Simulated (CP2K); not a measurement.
The O K edge of formic acid dimer was computed by TDDFT (CP2K XAS_TDP, aug-cc-pVDZ, TDA) at these levels: PBEh(45%), PBEh(45%) + GW2X and PBEh(60%). The first three lines of O1 (bonded to C and H, gives 1 H bond) with a strength over 0.0015, energy in eV and strength:

| run | first | second | third |
| --- | --- | --- | --- |
| 1 | 536.16 (0.025) | 539.49 (0.006) | 540.22 (0.012) |
| 2 | 529.85 (0.022) | 532.89 (0.002) | 533.46 (0.003) |
| 3 | 535.04 (0.022) | 538.09 (0.002) | 538.66 (0.003) |

Question: Which run is which?

Run 1: PBEh(60%) (60 % exact exchange). Run 2: PBEh(45%) (45 % exact exchange). Run 3: PBEh(45%) + GW2X (45 % exact exchange). Self-interaction lifts the core level, so the uncorrected lines rise with the share of exact exchange. The GW2X run keeps the spacings of its parent: 3.05 eV between the first two lines in run 3, 3.04 eV in run 2. Its shift is +5.19 eV, since the Kohn–Sham level at this share of exchange lies that far above the quasiparticle level.

Wall times of the underlying runs (CP2K, core-level spectrum, C2H4O4, 10 atoms, basis aug-cc-pVDZ), all on 2 threads of Arm Neoverse V2, shared host:

| level | runs | wall time |
| --- | --- | --- |
| PBEh(45%), all-electron | 2 | 28 to 61 s each |
| PBEh(60%), all-electron | 1 | 61 s |

[Hosts, paths, dates, database ids (printed as entryN), source tags and the programs' standing remarks are cut or masked in the printed files.]
